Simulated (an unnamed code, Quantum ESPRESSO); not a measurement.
# ScB3 (Pm-3m): zone-centre phonons, part 2 of 3

Wanted: the vibrations of ScB3 (Pm-3m) at Γ, by two programs.

Quantum ESPRESSO 7.5; DFT PBE, scalar-relativistic, plane waves, GBRV ultrasoft pseudopotentials.

So far. Step 2 (A probe with smearing): No gap opens on this mesh, so smearing is kept; the start stands at -26 GPa. Step 4 (Self-consistent run for the response): The cell stands at -0.041 GPa, close enough for phonons. The relaxed cell has a = 3.318 Å (conventional setting).

The structure was built from a prototype and need not be the compound's stable phase.

**5. Zone-centre response**

At q = 0 one unit cell holds all displacements; symmetry groups them into irreducible representations that are solved one by one. With smeared occupations no response to a homogeneous field can be asked.

The input, ph.in:

```
phonons
 &inputph
    prefix='x',
    outdir='./tmp',
    fildyn='g.dyn',
    tr2_ph=1.0d-18,
    alpha_mix(1)=0.4,
    nmix_ph=8,
 /
0.000000000 0.000000000 0.000000000
```

Command:

```sh
OMP_NUM_THREADS=1 mpirun -n 4 ph.x -nk 4 -in ph.in > ph.out
```

The program printed:

```text
[banners, grids, parts of the stress and lines that vanish by symmetry left out]
[banner, memory and clock lines left out]
Program PHONON v.7.5

     ./tmp/x.save/

     IMPORTANT: XC functional enforced from input :
     Exchange-correlation= PBE
                           (   1   4   3   4   0   0   0)
     Any further DFT definition will be discarded
     Please, verify this is what you really want

     G-vector sticks info

     Check: negative core charge=   -0.000002
     Reading collected, re-writing distributed wavefunctions in ./tmp/

     Number and degeneracy of irreps per q-point
       N         xq(1)         xq(2)         xq(3)   N irreps
       1   0.000000000   0.000000000   0.000000000       4
        3   3   3   3

     Calculation of q =    0.0000000   0.0000000   0.0000000

     phonons

     bravais-lattice index     =            0
     lattice parameter (alat)  =       6.2695  a.u.
     unit-cell volume          =     246.4348 (a.u.)^3
     number of atoms/cell      =            4
     number of atomic types    =            2
     kinetic-energy cut-off    =      40.0000  Ry
     charge density cut-off    =     240.0000  Ry
     convergence threshold     =      1.0E-18
     beta                      =       0.4000
     number of iterations used =            8
     Exchange-correlation= PBE
                           (   1   4   3   4   0   0   0)

     celldm(1)=    6.26952  celldm(2)=    0.00000  celldm(3)=    0.00000
     celldm(4)=    0.00000  celldm(5)=    0.00000  celldm(6)=    0.00000

     crystal axes: (cart. coord. in units of alat)
               a(1) = (  1.0000  0.0000  0.0000 )
               a(2) = (  0.0000  1.0000  0.0000 )
               a(3) = (  0.0000  0.0000  1.0000 )

     reciprocal axes: (cart. coord. in units 2 pi/alat)
               b(1) = (  1.0000  0.0000  0.0000 )
               b(2) = (  0.0000  1.0000  0.0000 )
               b(3) = (  0.0000  0.0000  1.0000 )

     Atoms inside the unit cell:

     Cartesian axes

     site n.  atom      mass           positions (alat units)
        1  Sc     44.9559   tau(    1) = (    0.00000    0.00000    0.00000  )
        2  B      10.8100   tau(    2) = (    0.00000    0.50000    0.50000  )
        3  B      10.8100   tau(    3) = (    0.50000    0.00000    0.50000  )
        4  B      10.8100   tau(    4) = (    0.50000    0.50000    0.00000  )

     Computing dynamical matrix for
                    q = (   0.0000000   0.0000000   0.0000000 )

     49 Sym.Ops. (with q -> -q+G )

     G cutoff =  238.9569  (  15515 G-vectors)     FFT grid: ( 32, 32, 32)
     G cutoff =  159.3046  (   8385 G-vectors)  smooth grid: ( 25, 25, 25)

     number of k points=    35  Marzari-Vanderbilt smearing, width (Ry)=  0.0200
                       cart. coord. in units 2pi/alat
        k(    1) = (   0.0000000   0.0000000   0.0000000), wk =   0.0039062
        k(    2) = (   0.0000000   0.0000000   0.1250000), wk =   0.0234375
        k(    3) = (   0.0000000   0.0000000   0.2500000), wk =   0.0234375
        [... further k-points left out ...]

     PseudoPot. # 1 for Sc read from file:
     ./pseudo/Sc.upf
     Pseudo is Ultrasoft + core correction, Zval = 11.0
     Using radial grid of  849 points,  6 beta functions with:
                l(1) =   0
                l(2) =   0
                l(3) =   1
                l(4) =   1
                l(5) =   2
                l(6) =   2
     Q(r) pseudized with  6 coefficients,  rinner =    1.200   1.200   1.200
                                                       1.200   1.200

     PseudoPot. # 2 for B  read from file:
     ./pseudo/B.upf
     Pseudo is Ultrasoft + core correction, Zval =  3.0
     Using radial grid of  781 points,  4 beta functions with:
                l(1) =   0
                l(2) =   0
                l(3) =   1
                l(4) =   1
     Q(r) pseudized with  8 coefficients,  rinner =    1.100   1.100   1.100

     Mode symmetry, O_h (m-3m)  point group:

     Atomic displacements:
     There are    4 irreducible representations

     Representation     1      3 modes -  To be done

     Representation     2      3 modes -  To be done

     Representation     3      3 modes -  To be done

     Representation     4      3 modes -  To be done

     Alpha used in Ewald sum =   2.3000

     Representation #   1 modes #   1   2   3

     Self-consistent Calculation
      thresh= 1.000E-02 alpha_mix =  0.400 |ddv_scf|^2 =  2.711E-07
      thresh= 5.207E-05 alpha_mix =  0.400 |ddv_scf|^2 =  1.391E-08
      thresh= 1.179E-05 alpha_mix =  0.400 |ddv_scf|^2 =  1.654E-09
      thresh= 4.067E-06 alpha_mix =  0.400 |ddv_scf|^2 =  4.017E-11
      thresh= 6.338E-07 alpha_mix =  0.400 |ddv_scf|^2 =  1.362E-13
      thresh= 3.690E-08 alpha_mix =  0.400 |ddv_scf|^2 =  3.417E-14
      thresh= 1.849E-08 alpha_mix =  0.400 |ddv_scf|^2 =  1.025E-16
      thresh= 1.012E-09 alpha_mix =  0.400 |ddv_scf|^2 =  2.376E-18
      thresh= 1.541E-10 alpha_mix =  0.400 |ddv_scf|^2 =  3.220E-19

     End of self-consistent calculation

     Convergence has been achieved

     Representation #   2 modes #   4   5   6

     Self-consistent Calculation
      thresh= 1.000E-02 alpha_mix =  0.400 |ddv_scf|^2 =  6.680E-08
      thresh= 2.585E-05 alpha_mix =  0.400 |ddv_scf|^2 =  8.527E-09
      thresh= 9.234E-06 alpha_mix =  0.400 |ddv_scf|^2 =  1.380E-09
      thresh= 3.715E-06 alpha_mix =  0.400 |ddv_scf|^2 =  2.683E-11
      thresh= 5.179E-07 alpha_mix =  0.400 |ddv_scf|^2 =  2.173E-13
[...]
End of self-consistent calculation

     Convergence has been achieved

     Representation #   3 modes #   7   8   9

     Self-consistent Calculation
[...]
End of self-consistent calculation

     Convergence has been achieved

     Representation #   4 modes #  10  11  12

     Self-consistent Calculation
[...]
thresh= 1.667E-05 alpha_mix =  0.400 |ddv_scf|^2 =  7.840E-09
      thresh= 8.855E-06 alpha_mix =  0.400 |ddv_scf|^2 =  3.443E-10
      thresh= 1.856E-06 alpha_mix =  0.400 |ddv_scf|^2 =  2.534E-13
      thresh= 5.034E-08 alpha_mix =  0.400 |ddv_scf|^2 =  6.429E-14
      thresh= 2.536E-08 alpha_mix =  0.400 |ddv_scf|^2 =  2.096E-17
      thresh= 4.578E-10 alpha_mix =  0.400 |ddv_scf|^2 =  4.980E-18
      thresh= 2.232E-10 alpha_mix =  0.400 |ddv_scf|^2 =  1.066E-20

     End of self-consistent calculation

     Convergence has been achieved

     Number of q in the star =    1
     List of q in the star:
          1   0.000000000   0.000000000   0.000000000

     Diagonalizing the dynamical matrix

     q = (    0.000000000   0.000000000   0.000000000 )

 **************************************************************************
     freq (    1) =     -12.283887 [THz] =    -409.746374 [cm-1]
     freq (    2) =     -12.283887 [THz] =    -409.746374 [cm-1]
     freq (    3) =     -12.283887 [THz] =    -409.746374 [cm-1]
     freq (    4) =      -1.113982 [THz] =     -37.158428 [cm-1]
     freq (    5) =      -1.113982 [THz] =     -37.158428 [cm-1]
     freq (    6) =      -1.113982 [THz] =     -37.158428 [cm-1]
     freq (    7) =      11.243409 [THz] =     375.039771 [cm-1]
     freq (    8) =      11.243409 [THz] =     375.039771 [cm-1]
     freq (    9) =      11.243409 [THz] =     375.039771 [cm-1]
     freq (   10) =      18.343036 [THz] =     611.857817 [cm-1]
     freq (   11) =      18.343036 [THz] =     611.857817 [cm-1]
     freq (   12) =      18.343036 [THz] =     611.857817 [cm-1]
 **************************************************************************

     Mode symmetry, O_h (m-3m)  point group:

     freq (   1-   3) =       -409.7  [cm-1]   --> T_1u G_15  G_4- I
     freq (   4-   6) =        -37.2  [cm-1]   --> T_1u G_15  G_4- I
     freq (   7-   9) =        375.0  [cm-1]   --> T_2u G_25  G_5-
     freq (  10-  12) =        611.9  [cm-1]   --> T_1u G_15  G_4- I
```

Read from the output:

```yaml
largest_acoustic_frequency_at_the_zone_centre_before_the_sum_rule: -37.16 cm⁻¹
highest_optical_zone_centre_mode_no_lo_to_term: 611.9 cm⁻¹
lowest_optical_zone_centre_mode: -409.8 cm⁻¹
```

The acoustic modes at Γ come out as far as 37.2 cm⁻¹ from zero, where they should vanish, a sizeable error of basis and grid. The lowest optical mode is imaginary, 410i cm⁻¹, an instability at this level and on this k mesh.

**6. Modes with the sum rule**

A rigid shift of the crystal must cost nothing, but grids and finite bases break this; the acoustic sum rule is imposed before the matrix is diagonalised again.

The input, dynmat.in:

```
 &input
    fildyn='g.dyn',
    asr='simple',
    fileig='dynmat.eig',
 /
```

Command:

```sh
dynmat.x -in dynmat.in > dynmat.out
```

The program printed:

```text
[banner, memory and clock lines left out]
Program DYNMAT v.7.5

     Reading Dynamical Matrix from file g.dyn
     ...Force constants read
     ...epsilon and Z* not read (not found on file)
     A direction for q was not specified:TO-LO splitting will be absent

     Polarizability (A^3 units)
     multiply by 1.000000 for Clausius-Mossotti correction
         0.000000    0.000000    0.000000
         0.000000    0.000000    0.000000
         0.000000    0.000000    0.000000

     IR activities are in (D/A)^2/amu units

# mode   [cm-1]    [THz]      IR
    1   -405.00  -12.1417    0.0000
    2   -405.00  -12.1417    0.0000
    3   -405.00  -12.1417    0.0000
    4     -0.00   -0.0000    0.0000
    5      0.00    0.0000    0.0000
    6      0.00    0.0000    0.0000
    7    378.68   11.3525    0.0000
    8    378.68   11.3525    0.0000
    9    378.68   11.3525    0.0000
   10    613.29   18.3859    0.0000
   11    613.29   18.3859    0.0000
   12    613.29   18.3859    0.0000

[end of the log left out, with the tail of the file of modes that dynmat.x writes under the same name]
```

Read from the output:

| Item | Value |
| --- | --- |
| highest optical zone-centre mode (no LO-TO term) | 613.3 cm⁻¹ |
| lowest optical zone-centre mode | -405 cm⁻¹ |

Unit eigenvectors of the mass-weighted matrix after the sum rule; no LO-TO term. Modes at Γ, with each element's share of the kinetic energy (negative means imaginary):

| mode | frequency (cm⁻¹) | Sc % | B % |
| --- | --- | --- | --- |
| 1 | -405.0 | 3 | 97 |
| 2 | -405.0 | 3 | 97 |
| 3 | -405.0 | 3 | 97 |
| 4 | 0.0 | 58 | 42 |
| 5 | 0.0 | 58 | 42 |
| 6 | 0.0 | 58 | 42 |
| 7 | 378.7 | 0 | 100 |
| 8 | 378.7 | 0 | 100 |
| 9 | 378.7 | 0 | 100 |
| 10 | 613.3 | 39 | 61 |
| 11 | 613.3 | 39 | 61 |
| 12 | 613.3 | 39 | 61 |

Displacements in mode 3 (-405.0 cm⁻¹), the largest set to 1:
```
Sc1 -0.10  0.01  0.00
B2   1.00  0.04  0.00
B3  -0.30 -0.12  0.00
B4  -0.30  0.04  0.00
```

Displacements in mode 12 (613.3 cm⁻¹), the largest set to 1:
```
Sc1  0.57 -0.01 -0.01
B2  -0.36  0.02  0.01
B3  -1.00  0.01  0.01
B4  -1.00  0.02  0.00
```

The rule also moves an optical mode by 4.8 cm⁻¹.

**7. Sum rules set otherwise (asr crystal)**

The rule can be imposed in more than one way; the choices should agree where the raw error is small.

The input, dynmat.in:

```
 &input
    fildyn='g.dyn',
    asr='crystal',
    fileig='dynmat.eig',
 /
```

Command:

```sh
dynmat.x -in dynmat.in > dynmat.out
```

The program printed:

```text
[banner, memory and clock lines left out]
Program DYNMAT v.7.5

     Reading Dynamical Matrix from file g.dyn
     ...Force constants read
     ...epsilon and Z* not read (not found on file)
     Acoustic Sum Rule: || Z*(ASR) - Z*(orig)|| =    0.000000E+00
     Acoustic Sum Rule: ||dyn(ASR) - dyn(orig)||=    4.546121E-03
     A direction for q was not specified:TO-LO splitting will be absent

     Polarizability (A^3 units)
     multiply by 1.000000 for Clausius-Mossotti correction
         0.000000    0.000000    0.000000
         0.000000    0.000000    0.000000
         0.000000    0.000000    0.000000

     IR activities are in (D/A)^2/amu units

# mode   [cm-1]    [THz]      IR
    1   -409.40  -12.2736    0.0000
    2   -409.40  -12.2736    0.0000
    3   -409.40  -12.2736    0.0000
    4     -0.00   -0.0000    0.0000
    5      0.00    0.0000    0.0000
    6      0.00    0.0000    0.0000
    7    375.04   11.2434    0.0000
    8    375.04   11.2434    0.0000
    9    375.04   11.2434    0.0000
   10    612.84   18.3725    0.0000
   11    612.84   18.3725    0.0000
   12    612.84   18.3725    0.0000

   )
[end of the log left out, with the tail of the file of modes that dynmat.x writes under the same name]
```

This step gave:

```yaml
highest_optical_zone_centre_mode_no_lo_to_term: 612.8 cm⁻¹
lowest_optical_zone_centre_mode: -409.4 cm⁻¹
```

Zone-centre frequencies as printed; negative means imaginary. Modes:

| mode | frequency (cm⁻¹) |
| --- | --- |
| 1 | -409.4 |
| 2 | -409.4 |
| 3 | -409.4 |
| 4 | 0 |
| 5 | 0 |
| 6 | 0 |
| 7 | 375 |
| 8 | 375 |
| 9 | 375 |
| 10 | 612.8 |
| 11 | 612.8 |
| 12 | 612.8 |

Against the first rule no mode moves by more than 4.5 cm⁻¹.

**8. Sum rules set otherwise (asr no)**

Without the rule the raw error of the acoustic modes shows.

The input, dynmat.in:

```
 &input
    fildyn='g.dyn',
    asr='no',
    fileig='dynmat.eig',
 /
```

Command:

```sh
dynmat.x -in dynmat.in > dynmat.out
```

The program printed:

```text
[banner, memory and clock lines left out]
Program DYNMAT v.7.5

     Reading Dynamical Matrix from file g.dyn
     ...Force constants read
     ...epsilon and Z* not read (not found on file)
     A direction for q was not specified:TO-LO splitting will be absent

     Polarizability (A^3 units)
     multiply by 1.000000 for Clausius-Mossotti correction
         0.000000    0.000000    0.000000
         0.000000    0.000000    0.000000
         0.000000    0.000000    0.000000

     IR activities are in (D/A)^2/amu units

# mode   [cm-1]    [THz]      IR
    1   -409.75  -12.2839    0.0000
    2   -409.75  -12.2839    0.0000
    3   -409.75  -12.2839    0.0000
    4    -37.16   -1.1140    0.0000
    5    -37.16   -1.1140    0.0000
    6    -37.16   -1.1140    0.0000
    7    375.04   11.2434    0.0000
    8    375.04   11.2434    0.0000
    9    375.04   11.2434    0.0000
   10    611.86   18.3430    0.0000
   11    611.86   18.3430    0.0000
   12    611.86   18.3430    0.0000

[end of the log left out, with the tail of the file of modes that dynmat.x writes under the same name]
```

Read from the output:

```
highest optical zone-centre mode (no LO-TO term) : 611.9 cm⁻¹
lowest optical zone-centre mode                  : -409.8 cm⁻¹
```

Zone-centre frequencies as printed; negative means imaginary. Modes:

| mode | frequency (cm⁻¹) |
| --- | --- |
| 1 | -409.8 |
| 2 | -409.8 |
| 3 | -409.8 |
| 4 | -37.16 |
| 5 | -37.16 |
| 6 | -37.16 |
| 7 | 375 |
| 8 | 375 |
| 9 | 375 |
| 10 | 611.9 |
| 11 | 611.9 |
| 12 | 611.9 |

Against the first rule no mode moves by more than 37.2 cm⁻¹.

[end of part 2 of 3]

[Host names and launcher messages were left out of these logs when they were recorded.]

[Logs are printed without paths, hosts, clocks, repeated set-up lines and the standing remarks that a program may print on its own settings, such as how far it seeks lower states.]

[Hosts, paths, dates, database ids (printed as entryN), source tags and the programs' standing remarks are cut or masked in the printed files.]
